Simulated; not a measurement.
**AlAs (model cell, started as CsCl type): phonons and vibrational spectra**

How does AlAs (model cell, started as CsCl type) vibrate, and is this structure a minimum?

Method: DFT PBE, scalar-relativistic, plane waves, PAW; PAW set soft_1.

The structure was built from a prototype and need not be the compound's stable phase.

## Step 1: Starting point

The structure is cubic, space group Pm-3m (No. 221). Conventional cell: a = 3.104 Å, b = 3.104 Å, c = 3.104 Å, α = 90.00°, β = 90.00°, γ = 90.00°. Nearest to Al lie 8 As at 2.69 Å. Nearest to As lie 8 Al at 2.69 Å. Farther neighbours are not listed.

## Step 2: Coarse relaxation

A rough relaxation comes first, because large forces or stress need no tight tolerances yet.

Input file input.yaml:

```yaml
crystal:
  lattice:
    - [3.1043, 0.0, 0.0]
    - [0.0, 3.1043, 0.0]
    - [0.0, 0.0, 3.1043]
  atoms:
    - { symbol: Al, position: [0.0, 0.0, 0.0] }
    - { symbol: As, position: [0.5, 0.5, 0.5] }
kpoints:
  mp_grid: { grid: [6, 6, 6] }
hamiltonian:
  xc: pbe
  pseudopotentials: { kind: paw, paw: { folder: soft_1 } }
scf:
  occupations: { method: gaussian, width: 0.1 }
output:
  forces: true
  stress: true
  eigenvalues: true
relax:
  adjacent_minimum: "off"
  f_tol: 0.05
  max_steps: 80
  cell: { stress_tol: 0.5 }
```

Command:

```bash
$ dft run input.yaml --threads 4 --pin off --max-ram 10240MiB --backend cpu --events-out ev --progress --plain --runs-dir out
```

Numbers of over 12 decimals in the logs are rounded to 6 here.

Output:

```text
The last accepted step is kept in <dir> (removed where the run ends without a failure and the disk answers)
Engine: dft, x86_64-unknown-linux-gnu
Pseudopotentials: kind: paw
Pseudopotential: Al, paw, valence charge 3, recommended cutoff 420 eV (normal), soft_1/Al.paw
Pseudopotential: As, paw, valence charge 15, recommended cutoff 420 eV (normal), soft_1/As.paw
Functional definition: PBE
[...]
--- Relaxed structure (4 steps of the walk, 4 accepted, 2 SCFs on fresh bases) ---
  F+E_penalty+E_count = -5393.39868996 eV   max|allowed force component| = 1.019e-30 eV/Å   (the final SCF, on the basis selected at the relaxed cell)
  cell:  # Å, volume = 35.3261 Å³
    - [3.281194, 0, 0]
    - [0, 3.281194, 0]
    - [0, 0, 3.281194]
  atoms:
    - { symbol: Al, position: [0, 0, 0] }
    - { symbol: As, position: [0.500000, 0.500000, 0.500000] }
[key lines of the parts left out:]
SCF converged after 3 iterations
Free energy (F): -5393.398690 eV
Fermi energy:    10.108682 eV
P = ⅓ Tr σ = 0.0016 GPa (0.016 kbar)
```

The job ended after 1.5 s (4 threads of Intel Xeon Platinum 8488C (Sapphire Rapids), shared host; peak memory 0.36 GiB).

Relaxation path:

```tsv
step	energy less that of the first step (eV)	largest force component (eV/Å)	pressure (GPa)	volume (Å³)
1	0.0000	0.0000	18.41	29.92
2	-0.2520	0.0000	1.67	34.51
3	-0.2555	0.0000	0.49	35.04
4*	-0.2578	0.0000	0.58	35.04
5	-0.2582	0.0000	0.00	35.33
6*	-0.2583	0.0000	0.00	35.33
```

Relaxation steps marked * repeat the geometry before them on a plane-wave basis chosen anew for their cell, so energy and pressure can jump there.

Forces are held to the 48 operations that the run works with; a distortion that breaks them can't arise in this run.

```tsv
conventional cell, symmetrised	before	after	change
a (Å)	3.104	3.281	+5.7 %
b (Å)	3.104	3.281	+5.7 %
c (Å)	3.104	3.281	+5.7 %
volume (Å³/atom)	14.96	17.66	+18.1 %
```

The relaxed structure:

```xyz
2
Lattice="3.2812 0.0000 0.0000 0.0000 3.2812 0.0000 0.0000 0.0000 3.2812" Properties=species:S:1:pos:R:3 pbc="T T T"
Al    0.0000    0.0000    0.0000
As    1.6406    1.6406    1.6406
```

Numbers from this step:

| Item | Value |
| --- | --- |
| pressure | 0.001614 GPa |
| volume per atom | 17.66 Å³ |
| gap on the k-mesh | 0 eV |

In this step the volume went from 14.96 to 17.66 Å³/atom.

## Step 3: Bringing the structure to rest

The cell and atoms are relaxed, since residual forces and stress would shift the frequencies.

input.yaml, the sections that differ from step 2:

```yaml
crystal:
  lattice:
    - [3.2811939886, 0.0, 0.0]
    - [0.0, 3.2811939886, 0.0]
    - [0.0, 0.0, 3.2811939886]
  atoms:
    - { symbol: Al, position: [0.0, 0.0, 0.0] }
    - { symbol: As, position: [0.5, 0.5, 0.5] }
kpoints:
  mp_grid: { grid: [12, 12, 12] }
relax:
  adjacent_minimum: "off"
  f_tol: 0.005
  max_steps: 80
  cell: { stress_tol: 0.05 }
# hamiltonian, scf, output: as in step 2
```

Output:

```text
[...]
Crystal: 2 atoms, lattice volume = 35.326 Å³
Basis set: ecut = 420 eV, 739 PW (Γ), exchange–correlation on 48×48×48 points (8 copies of the dense FFT grid, shifted against one another)
Bands: 13, of which v1, the nominal top of the filled ones, is band 9 counted from 1 (8 counted from 0)
Symmetry: 48 space group operations
[...]
k-points: 84 of 1728
[...]
k-point 83: bands = [... 5 lower, 1.2468, 6.6056, 6.6056, 6.6056, 9.3300, 9.3300, 9.3300, 9.9330, ... 4 higher]
--- Relaxed structure (3 steps of the walk, 3 accepted, 1 SCFs on fresh bases) ---
[...]
cell:  # Å, volume = 35.5679 Å³
    - [3.288662, 0, 0]
    - [0, 3.288662, 0]
    - [0, 0, 3.288662]
  atoms:
    - { symbol: Al, position: [0, 0, 0] }
    - { symbol: As, position: [0.500000, 0.500000, 0.500000] }
[key lines of the parts left out:]
SCF converged after 4 iterations
Free energy (F): -5393.369417 eV
Fermi energy:    10.071044 eV
P = ⅓ Tr σ = -0.0021 GPa (-0.021 kbar)
```

The job ended after 2.4 s (4 threads; peak memory 0.43 GiB; 8.1 s of CPU time).

Step by step:

```tsv
step	energy less that of the first step (eV)	largest force component (eV/Å)	pressure (GPa)	volume (Å³)
1	0.0000	0.0000	0.51	35.33
2	-0.0002	0.0000	-0.24	35.69
3	-0.0003	0.0000	0.00	35.57
4*	-0.0004	0.0000	0.00	35.57
```

Relaxation steps marked * repeat the geometry before them on a plane-wave basis chosen anew for their cell, so energy and pressure can jump there.

Forces are held to the 48 operations that the run works with; a distortion that breaks them can't arise in this run.

```tsv
conventional cell, symmetrised	before	after	change
a (Å)	3.281	3.289	+0.2 %
b (Å)	3.281	3.289	+0.2 %
c (Å)	3.281	3.289	+0.2 %
volume (Å³/atom)	17.66	17.78	+0.7 %
```

The relaxed structure:

```xyz
2
Lattice="3.2887 0.0000 0.0000 0.0000 3.2887 0.0000 0.0000 0.0000 3.2887" Properties=species:S:1:pos:R:3 pbc="T T T"
Al    0.0000    0.0000    0.0000
As    1.6443    1.6443    1.6443
```

This step gave:

* pressure: -0.002092 GPa
* volume per atom: 17.78 Å³

In this step the volume went from 17.66 to 17.78 Å³/atom.

## Step 4: Relaxing to small forces for the phonons

Phonons need a cell at rest on their own settings, so the relaxation is repeated with tight tolerances on forces and stress, using the mesh and the filling of the phonon run that follows.

input.yaml, the sections that differ from step 3:

```yaml
crystal:
  lattice:
    - [3.2886624373, 0.0, 0.0]
    - [0.0, 3.2886624373, 0.0]
    - [0.0, 0.0, 3.2886624373]
  atoms:
    - { symbol: Al, position: [0.0, 0.0, 0.0] }
    - { symbol: As, position: [0.5, 0.5, 0.5] }
scf:
  occupations: { method: methfessel_paxton, width: 0.2 }
relax:
  adjacent_minimum: "off"
  f_tol: 0.001
  max_steps: 60
  cell: { stress_tol: 0.01 }
# kpoints, hamiltonian, output: as in step 3
```

Output:

```text
[...]
Crystal: 2 atoms, lattice volume = 35.568 Å³
Basis set: ecut = 420 eV, 739 PW (Γ), exchange–correlation on 48×48×48 points (8 copies of the dense FFT grid, shifted against one another)
Bands: 13, of which v1, the nominal top of the filled ones, is band 9 counted from 1 (8 counted from 0)
Symmetry: 48 space group operations
[...]
k-points: 84 of 1728
[...]
k-point 83: bands = [... 5 lower, 1.2469, 6.6055, 6.6055, 6.6055, 9.3300, 9.3300, 9.3300, 9.9330, ... 4 higher]
--- Relaxed structure (1 steps of the walk, 1 accepted, 1 SCFs on fresh bases) ---
[...]
cell:  # Å, volume = 35.5679 Å³
    - [3.2886624373, 0.0, 0.0]
    - [0.0, 3.2886624373, 0.0]
    - [0.0, 0.0, 3.2886624373]
  atoms:
    - { symbol: Al, position: [0.0, 0.0, 0.0] }
    - { symbol: As, position: [0.500000, 0.500000, 0.500000] }
[key lines of the parts left out:]
SCF converged after 5 iterations
Free energy (F): -5393.366774 eV
Fermi energy:    10.069525 eV
P = ⅓ Tr σ = 0.0064 GPa (0.064 kbar)
```

The job ended after 1.7 s (4 threads; peak memory 0.41 GiB).

Little changed from the start: no atom moved by 0.005 Å and no cell edge by 0.1 %.

Numbers from this step:

| Item | Value |
| --- | --- |
| pressure | 0.006437 GPa |

The forces vanish by symmetry and the pressure is 0.006 GPa, within the tolerances set. The cell now holds 17.78 Å³/atom.

## Step 5: Zone-centre response

The zone centre comes first: it holds the modes that light can see, as far as symmetry allows. No field response is asked, since the mesh shows no gap.

Edit input.yaml of step 4 so:

```diff
@@ -16,9 +16,4 @@
 output:
-  forces: true
-  stress: true
   eigenvalues: true
-relax:
-  adjacent_minimum: "off"
-  f_tol: 0.001
-  max_steps: 60
-  cell: { stress_tol: 0.01 }
+phonons:
+  method: dfpt
```

Output:

```text
[...]
Crystal: 2 atoms, lattice volume = 35.568 Å³
Basis set: ecut = 420 eV, 739 PW (Γ), exchange–correlation on 48×48×48 points (8 copies of the dense FFT grid, shifted against one another)
Bands: 13, of which v1, the nominal top of the filled ones, is band 9 counted from 1 (8 counted from 0)
Symmetry: 48 space group operations
k-points: 196 of 1728 (irreducible under 8 space group operations, time reversal used)
[...]
SCF iter   1: F=—  HF=-5393.396602 eV  |F-HF|=—  |Δ(HF+E_count)|=         —  Δρ=1.84e-2  dr2=1.13e-1  ethr=3.10e-3  ⟨swp⟩=5.1  Hψ=29631  notcnv=0  defer=4
[...]
SCF iter   8: F=-5393.366774 eV  HF=-5393.366774 eV  |F-HF|=1.82e-12  |Δ(HF+E_count)|=  5.68e-10  S|Δr|=    0.00e0  Δρ=1.56e-7  dr2=5.33e-12  ethr=1.00e-12  ⟨swp⟩=8.6  Hψ=18751  notcnv=0
SCF 1 converged in 8 iterations: F = -5393.366774 eV  dr2 = 5.33e-12
[...]
DFPT response loops at Γ: preconditioner auto → Kerker (q_TF=auto, 2.436 Å⁻¹) (partly filled bands, converged f_vac=0.000); β = 1.00, the filter's whole step (`scf.mixing.beta` (0.50) is not read by the response loops under this deck's `scf.mixing.preconditioner`; to damp them name `kerker` or `kerker_dos`, under which they read `scf.mixing.beta`, and type it under 1.00, their step now; both keys bind the ground state too); Broyden in place of MSR1
SCF converged after 8 iterations
[...]
Free energy (F): -5393.366774 eV
[...]
Internal energy: -5393.365349 eV  (E = F + TS)
E sigma→0 (E₀):  -5393.366418 eV
Entropy (-TS):   -0.001425 eV (-0.712 meV/atom)
Fermi energy:    10.069525 eV
[...]
--- Band table (eV; the first three rows and the last of 196) ---
  k-point 0: bands = [... 5 lower, -3.7836, 9.2892, 9.2892, 9.2892, 9.4619, 13.4018, 13.4018, 20.5074, ... 4 higher]
  k-point 1: bands = [... 5 lower, -3.7009, 7.8698, 9.3663, 9.3663, 10.3325, 13.4948, 14.1909, 19.9259, ... 4 higher]
  k-point 2: bands = [... 5 lower, -3.4570, 6.2069, 9.5925, 9.5925, 10.8792, 13.7738, 15.9629, 18.7072, ... 4 higher]
  k-point 195: bands = [... 5 lower, 1.2469, 6.6055, 6.6055, 6.6055, 9.3300, 9.3300, 9.3300, 9.9330, ... 4 higher]
--- Phonons (Γ-DFPT): 2 representative perturbations + reference, on 196 of 1728 k-points (Σ response iterations 6) ---
  k mesh reduced under 8 symmetry operations, with k and −k counted as one. Each operation leaves every solved perturbation unchanged. A smaller set is not used because it would not reduce the number of displacements times k-points to solve
  ASR residual: 5.849e-5 → 0.000e0 eV/Å²; symmetrization residual: 2.363e-6 eV/Å²
  ASR residual per site (eV/Å²): 1.00e-5 5.85e-5
  Γ frequencies (cm⁻¹): 0.00 0.00 0.00 121.07 121.07 121.07
  non-analytic LO–TO correction: not included (Born effective charges unavailable; polar crystals: no LO–TO splitting at Γ)
```

The job ended after 5.4 s (4 threads; peak memory 0.63 GiB).

In the SCF lines HF is the Harris–Foulkes energy and dr2 the Hartree energy of the density residual, in eV; the loop may stop once dr2 is under the threshold and the program's other checks hold. Hψ counts applications of the Hamiltonian.

This step gave:

```
sum-rule residual before enforcement                    : 5.85e-5 eV/Å²
point group                                             : m-3m
highest optical mode at the zone centre (no LO-TO term) : 121.1 cm⁻¹
lowest optical zone-centre mode                         : 121.1 cm⁻¹
```

Patterns of degenerate modes are one choice out of their space. The modes at Γ (shares of kinetic energy by element, %):

```tsv
mode	frequency (cm⁻¹)	symmetry	Al %	As %
1	0.0	acoustic	26	74
2	0.0	acoustic	26	74
3	0.0	acoustic	26	74
4	121.1	T1u	74	26
5	121.1	T1u	74	26
6	121.1	T1u	74	26
```

Displacements in mode 4 (121.1 cm⁻¹), the largest set to 1:
```
Al1  1.00  0.00  0.00
As2 -0.36  0.00  0.00
```

Before it was imposed, the acoustic sum rule was missed by 5.8e-5 eV/Å². Small misses are needed for a sound result but don't prove that mesh and cutoff are converged. The lowest optical mode is real, 121 cm⁻¹.

[end of part 1 of 2]

[Logs are printed without paths, hosts, clocks, repeated set-up lines and the standing remarks that a program may print on its own settings, such as how far it seeks lower states.]

[Hosts, paths, dates, database ids (printed as entryN), source tags and the programs' standing remarks are cut or masked in the printed files.]
